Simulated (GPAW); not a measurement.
# CoFeCo MgO4 CoFeCo 001: which magnetic order is lowest, part 2 of 2

Aim: find out whether CoFeCo MgO4 CoFeCo 001 carries moments, and which collinear order costs least.

GPAW 26.7.0; PBE; plane waves with GPAW's PAW setups, scalar-relativistic.

So far. Step 2 (Order 1, typed as ferro ++++++): After 48 cycles the largest moment stands at 2.72 μB.

### 3. Start 2: antiferro +++---

Another pattern of signs weighs the neighbour shells otherwise.

File order2.py:

```python
import json
import numpy as np
from ase import Atoms
from ase.parallel import paropen, parprint
from gpaw import GPAW

atoms = Atoms(['Co', 'Fe', 'Co', 'Mg', 'O', 'Mg', 'O', 'Mg', 'O', 'Mg', 'O', 'Co', 'Fe', 'Co'],
    cell=[[2.866, 0.0, 0.0],
         [0.0, 2.866, 0.0],
         [0.0, 0.0, 28.364318]],
    scaled_positions=[[0.0, 0.0, 0.211533],
         [0.5, 0.5, 0.262181],
         [0.0, 0.0, 0.312828],
         [0.5, 0.5, 0.388628],
         [0.0, 0.0, 0.388628],
         [0.0, 0.0, 0.462876],
         [0.5, 0.5, 0.462876],
         [0.5, 0.5, 0.537124],
         [0.0, 0.0, 0.537124],
         [0.0, 0.0, 0.611372],
         [0.5, 0.5, 0.611372],
         [0.5, 0.5, 0.687172],
         [0.0, 0.0, 0.737819],
         [0.5, 0.5, 0.788467]],
    pbc=True,
    magmoms=[1.8, 2.6, 1.8, 0.0, 0.0, 0.0, 0.0, 0.0, 0.0, 0.0, 0.0, -1.8, -2.6, -1.8])
atoms.calc = GPAW(mode={'name': 'pw', 'ecut': 600},
    xc='PBE',
    kpts={'size': (16, 16, 1), 'gamma': True},
    occupations={'name': 'fermi-dirac', 'width': 0.05},
    convergence={'density': 1e-05, 'energy': 1e-05},
    maxiter=200,
    mixer={'name': 'pulay', 'beta': 0.03, 'nmaxold': 8, 'weight': 100},
    symmetry={'tolerance': 1e-4},
    txt='order2.txt')
e = atoms.get_potential_energy(force_consistent=True)
res = {'free_energy': e, 'energy_sigma0': atoms.get_potential_energy(), 'fermi_energy': atoms.calc.get_fermi_level()}
res['moments'] = atoms.get_magnetic_moments().tolist()
res['total'] = atoms.get_magnetic_moment()
parprint('site moments (muB):', np.round(res['moments'], 3))
parprint(f"total moment: {res['total']:.3f} muB")
parprint(f'free energy: {e:.6f} eV')
atoms.calc.write('order2.gpw')
with paropen('results.json', 'w') as f:
    json.dump(res, f)
```

Launch:

```console
$ OMP_NUM_THREADS=1 mpirun -n 8 gpaw python order2.py > order2.log
```

Output:

```text
site moments (muB): [ 1.871e+00  2.715e+00  1.749e+00 -5.000e-03  1.600e-02  2.000e-03
  1.000e-03 -2.000e-03 -1.000e-03  5.000e-03 -1.600e-02 -1.749e+00
 -2.715e+00 -1.871e+00]
total moment: -0.000 muB
free energy: -94.492537 eV

--- order2.txt ---
Input parameters:
  mode=PW(ecut=600),
  convergence={'density': 1e-05, 'energy': 1e-05},
  kpts=MonkhorstPack(size=(16, 16, 1), gamma=True),
  maxiter=200,
  mixer=Pulay(name='pulay', nmaxold=8, beta=0.03, weight=100, sigma=0.015, g_ss=None),
  occupations=Occupations(name='fermi-dirac', width=0.05),
  symmetry=Symmetry(tolerance=0.0001),
  xc=XC(name='PBE')

Diagonalizing LCAO Hamiltonian
Converting LCAO to pw mode
   .------.
  /|      |
 * |      |
 | |      |
 | |      |
 | |      |
 | |      |
 | |      |
 | |  Co  |
 | |      |
 | |      |
 Fe|      |
 | |  Co  |
 | |      |
 | |      |
 | |  O   |
 Mg|      |
 | |  Mg  |
 O |      |
 | |      |
 | |  O   |
 Mg|      |
 | |  Mg  |
 O |      |
 | |      |
 | |      |
 Co|      |
 | |  Fe  |
 | |      |
 | |      |
 Co|      |
 | |      |
 | |      |
 | |      |
 | |      |
 | .------.
 |/      /
 *------*

Atoms  # Å, Bohr magnetons
|    | symbol |        x |        y |         z |    initial magnetic moments |
|----|--------|----------|----------|-----------|-----------------------------|
|  0 |     Co | 0.000000 | 0.000000 |  5.999989 | ( 0.0000,  0.0000,  1.8000) |
|  1 |     Fe | 1.433000 | 1.433000 |  7.436585 | ( 0.0000,  0.0000,  2.6000) |
|  2 |     Co | 0.000000 | 0.000000 |  8.873153 | ( 0.0000,  0.0000,  1.8000) |
|  3 |     Mg | 1.433000 | 1.433000 | 11.023168 | ( 0.0000,  0.0000,  0.0000) |
|  4 |      O | 0.000000 | 0.000000 | 11.023168 | ( 0.0000,  0.0000,  0.0000) |
|  5 |     Mg | 0.000000 | 0.000000 | 13.129162 | ( 0.0000,  0.0000,  0.0000) |
|  6 |      O | 1.433000 | 1.433000 | 13.129162 | ( 0.0000,  0.0000,  0.0000) |
|  7 |     Mg | 1.433000 | 1.433000 | 15.235156 | ( 0.0000,  0.0000,  0.0000) |
|  8 |      O | 0.000000 | 0.000000 | 15.235156 | ( 0.0000,  0.0000,  0.0000) |
|  9 |     Mg | 0.000000 | 0.000000 | 17.341150 | ( 0.0000,  0.0000,  0.0000) |
| 10 |      O | 1.433000 | 1.433000 | 17.341150 | ( 0.0000,  0.0000,  0.0000) |
| 11 |     Co | 1.433000 | 1.433000 | 19.491165 | ( 0.0000,  0.0000, -1.8000) |
| 12 |     Fe | 0.000000 | 0.000000 | 20.927733 | ( 0.0000,  0.0000, -2.6000) |
| 13 |     Co | 1.433000 | 1.433000 | 22.364329 | ( 0.0000,  0.0000, -1.8000) |

Unit cell  # Å
| periodic |        x |        y |         z |   lengths |    angles |
|----------|----------|----------|-----------|-----------|-----------|
|      yes | 2.866000 | 0.000000 |  0.000000 |  2.866000 | 90.000000 |
|      yes | 0.000000 | 2.866000 |  0.000000 |  2.866000 | 90.000000 |
|      yes | 0.000000 | 0.000000 | 28.364318 | 28.364318 | 90.000000 |

Number of symmetries: 8

BZ-sampling:
  Number of BZ points: 256
  Number of IBZ points: 45

  Monkhorst-Pack size: [16, 16, 1]
  Monkhorst-Pack shift: [0.03125, 0.03125, 0.0]

Plane wave coefficients: 7826
Cutoff: 600.0 eV

Spin-components: 2 (collinear spins)
Bands:           74
Projectors:      76
Spin-degeneracy: 1
Datatype:        complex128

Parallelization:
  kpt:    8
  domain: 1
  band:   1

Density:
  Valence electrons: 116.0
  Components: 2
  Grid points: [ 18  18 162]
  Charge: 0.0  # |e|

Potential:
  Grid points: [ 18  18 162]

[... setups left out ...]
Reference energy: -250811.737582  # eV

eigensolver:
  PPCG
  Converge bands: occupied
  niter=2

density mixing:
  Pulay-Mixer
  Linear mixing parameters: 0.03
  Old densities: 8
  Fourier metric: weight=100, sigma=0.015

occupation numbers:
  Fermi-Dirac:
    width: 0.0500  # eV

poisson solver:
  ecut: 4800.0  # eV

xc functional:
  name: PBE with 2 nearest neighbor stencil

convergence criteria:
- Maximum integral of absolute [dens]ity change: 1e-05 electrons / valence electron
- Maximum [total energy] change in last 3 cyles: 1e-05 eV / valence electron
- Maximum integral of absolute [eigenst]ate change: 4e-08 eV^2 / valence electron
maximum number of iterations: 200

SCF iterations
|iter     |      energy | eigst |  dens |  magmom |
|---------|-------------|-------|-------|---------|
|iter:   1|       0s | -100.747418 | +0.50 |       |  -0.0000|
|iter:   2|      15s |  -99.629882 | -0.80 | -0.94 |  +0.0000|
|iter:   3|      30s |  -98.908744 | -1.56 | -0.98 |  -0.0000|
|iter:   4|      44s |  -94.435233 | -0.27 | -1.01 |  +0.0000|
|iter:   5|      59s |  -94.195894 | -1.01 | -1.25 |  -0.0000|
|iter:   6|      74s |  -94.143711 | -2.22 | -1.31 |  +0.0000|
|iter:   7|      89s |  -94.164013 | -1.48 | -1.37 |  -0.0000|
|iter:   8|     104s |  -94.193376 | -2.60 | -1.48 |  +0.0000|
|iter:   9|     118s |  -94.419502 | -1.77 | -1.50 |  -0.0002|
|iter:  10|     133s |  -94.422861 | -2.56 | -1.82 |  +0.0009|
[... 27 iterations left out ...]
|iter:  38|     531s |  -94.453955c| -7.66c| -4.12 |  +0.0000|
|iter:  39|     538s |  -94.453955c| -7.58c| -4.17 |  -0.0000|
|iter:  40|     545s |  -94.453956c| -7.54c| -4.15 |  -0.0000|
|iter:  41|     560s |  -94.453957c| -7.42c| -4.22 |  -0.0000|
|iter:  42|     567s |  -94.453957c| -8.09c| -4.36 |  -0.0000|
|iter:  43|     574s |  -94.453957c| -7.88c| -4.41 |  -0.0000|
|iter:  44|     581s |  -94.453957c| -7.85c| -4.52 |  -0.0000|
|iter:  45|     588s |  -94.453957c| -7.84c| -4.65 |  -0.0000|
|iter:  46|     595s |  -94.453957c| -7.66c| -4.78 |  -0.0000|
|iter:  47|     602s |  -94.453956c| -7.80c| -5.02c|  -0.0000|

Converged in 47 steps
Energy contributions relative to reference atoms: (reference = -250811.737582)

Energy contributions:
  Kinetic:         114.464609
  Coulomb:         -93.261861
  Zero:              0.158431
  External:          0.000000
  Xc:             -115.776555
  Entropy:          -0.077162
  Spinorbit:         0.000000
  ----------------------------
  Free energy:     -94.492537
  Extrapolated:    -94.453956

dipole moment: (-46.646506, -46.646506, -0.000315)  # |e|*Ang

Total magnetic moment: (0.000000, 0.000000, -0.000000)

Local magnetic moments
|        x |        y |         z |
|----------|----------|-----------|
| 0.000000 | 0.000000 |  1.870818 |  # Co   0
| 0.000000 | 0.000000 |  2.715077 |  # Fe   1
| 0.000000 | 0.000000 |  1.748517 |  # Co   2
| 0.000000 | 0.000000 | -0.005429 |  # Mg   3
| 0.000000 | 0.000000 |  0.015586 |  # O    4
| 0.000000 | 0.000000 |  0.001514 |  # Mg   5
| 0.000000 | 0.000000 |  0.001024 |  # O    6
| 0.000000 | 0.000000 | -0.001514 |  # Mg   7
| 0.000000 | 0.000000 | -0.001024 |  # O    8
| 0.000000 | 0.000000 |  0.005429 |  # Mg   9
| 0.000000 | 0.000000 | -0.015586 |  # O   10
| 0.000000 | 0.000000 | -1.748517 |  # Co  11
| 0.000000 | 0.000000 | -2.715077 |  # Fe  12
| 0.000000 | 0.000000 | -1.870818 |  # Co  13

Fermi level: 4.031
Eigenvalues  # (at kpt = [0.000, 0.000, 0.000])
| band index |      eig [eV] | occ [0-1] |      eig [eV] | occ [0-1] |
|------------|---------------|-----------|---------------|-----------|
|          0 |       -71.422 |     1.000 |       -71.422 |     1.000 |
|        ... |               |           |               |           |
|         51 |         3.116 |     1.000 |         3.116 |     1.000 |
|         52 |         3.116 |     1.000 |         3.116 |     1.000 |
|         53 |         3.358 |     1.000 |         3.358 |     1.000 |
|         54 |         3.509 |     1.000 |         3.509 |     1.000 |
|         55 |         3.509 |     1.000 |         3.509 |     1.000 |
|         56 |         3.771 |     0.994 |         3.771 |     0.994 |
|         57 |         3.771 |     0.994 |         3.771 |     0.994 |
|         58 |         3.834 |     0.981 |         3.834 |     0.981 |
|         59 |         4.222 |     0.021 |         4.222 |     0.021 |
|         60 |         4.422 |     0.000 |         4.422 |     0.000 |
|         61 |         4.662 |     0.000 |         4.662 |     0.000 |
|         62 |         5.052 |     0.000 |         5.052 |     0.000 |
|         63 |         5.205 |     0.000 |         5.205 |     0.000 |
|         64 |         5.205 |     0.000 |         5.205 |     0.000 |
|         65 |         5.512 |     0.000 |         5.512 |     0.000 |
|         66 |         5.663 |     0.000 |         5.663 |     0.000 |
|        ... |               |           |               |           |
|         73 |        10.540 |     0.000 |        10.540 |     0.000 |

No gap
No difference between direct/indirect transitions
```

Elapsed: 10 min, on 8 MPI ranks of Arm Neoverse V2, shared host; peak memory 3.4 GiB.

Spin moment in the augmentation sphere by atom:

| atom | spin moment in the augmentation sphere (μB) |
| --- | --- |
| Co1 | 1.87 |
| Fe2 | 2.72 |
| Co3 | 1.75 |
| Mg4 | -0.01 |
| O5 | 0.02 |
| Mg6 | 0.00 |
| O7 | 0.00 |
| Mg8 | 0.00 |
| O9 | 0.00 |
| Mg10 | 0.01 |
| O11 | -0.02 |
| Co12 | -1.75 |
| Fe13 | -2.72 |
| Co14 | -1.87 |

This step gave:

| Property | Result |
| --- | --- |
| magnetization | 0 μB |
| final state | antiferromagnetic |

It lies level with the first start, and its largest moment is 2.72 μB against 2.72 μB.

### 4. Ranking

These are free energies at a smearing of 0.05 eV, so its entropy term is in the differences. They are divided by the number of seeded atoms, so that cells of unlike size compare.

Orders:

| start | final state | typed order kept | energy over the lowest (meV a seeded atom) | largest site moment (μB) | net moment (μB a primitive cell) | mesh matched | CPU time (s) |
| --- | --- | --- | --- | --- | --- | --- | --- |
| ferro ++++++ | ferromagnetic | yes | 0 | 2.715 | 12.61 | yes | 5702 |
| antiferro +++--- | antiferromagnetic | yes | 2.29e-4 | 2.715 | 0 | yes | 5016 |

### 5. Summary of results

```yaml
lowest_state_found: ferromagnetic (typed ferro ++++++)
largest_site_moment: 2.72 μB
next_state: antiferromagnetic, 2.3e-4 meV a seeded atom higher
```

What this shows: The lowest state found is ferromagnetic, reached from the start ferro ++++++, with moments up to 2.72 μB. The two lowest states lie so close that the mesh, the functional or spin–orbit coupling could swap them. This is the lowest of 2 finished starts, no proof of the ground state.

[Logs and program files are shortened in this print: banners, set-up blocks, solver, clock and traceback lines can be left out without a mark of their own.]

[Logs are printed without paths, hosts, clocks, repeated set-up lines and the standing remarks that a program may print on its own settings, such as how far it seeks lower states.]

[Hosts, paths, dates, database ids (printed as entryN), source tags and the programs' standing remarks are cut or masked in the printed files.]

[Where a cell is said to come from a database of computed structures, the database is the Materials Project.]
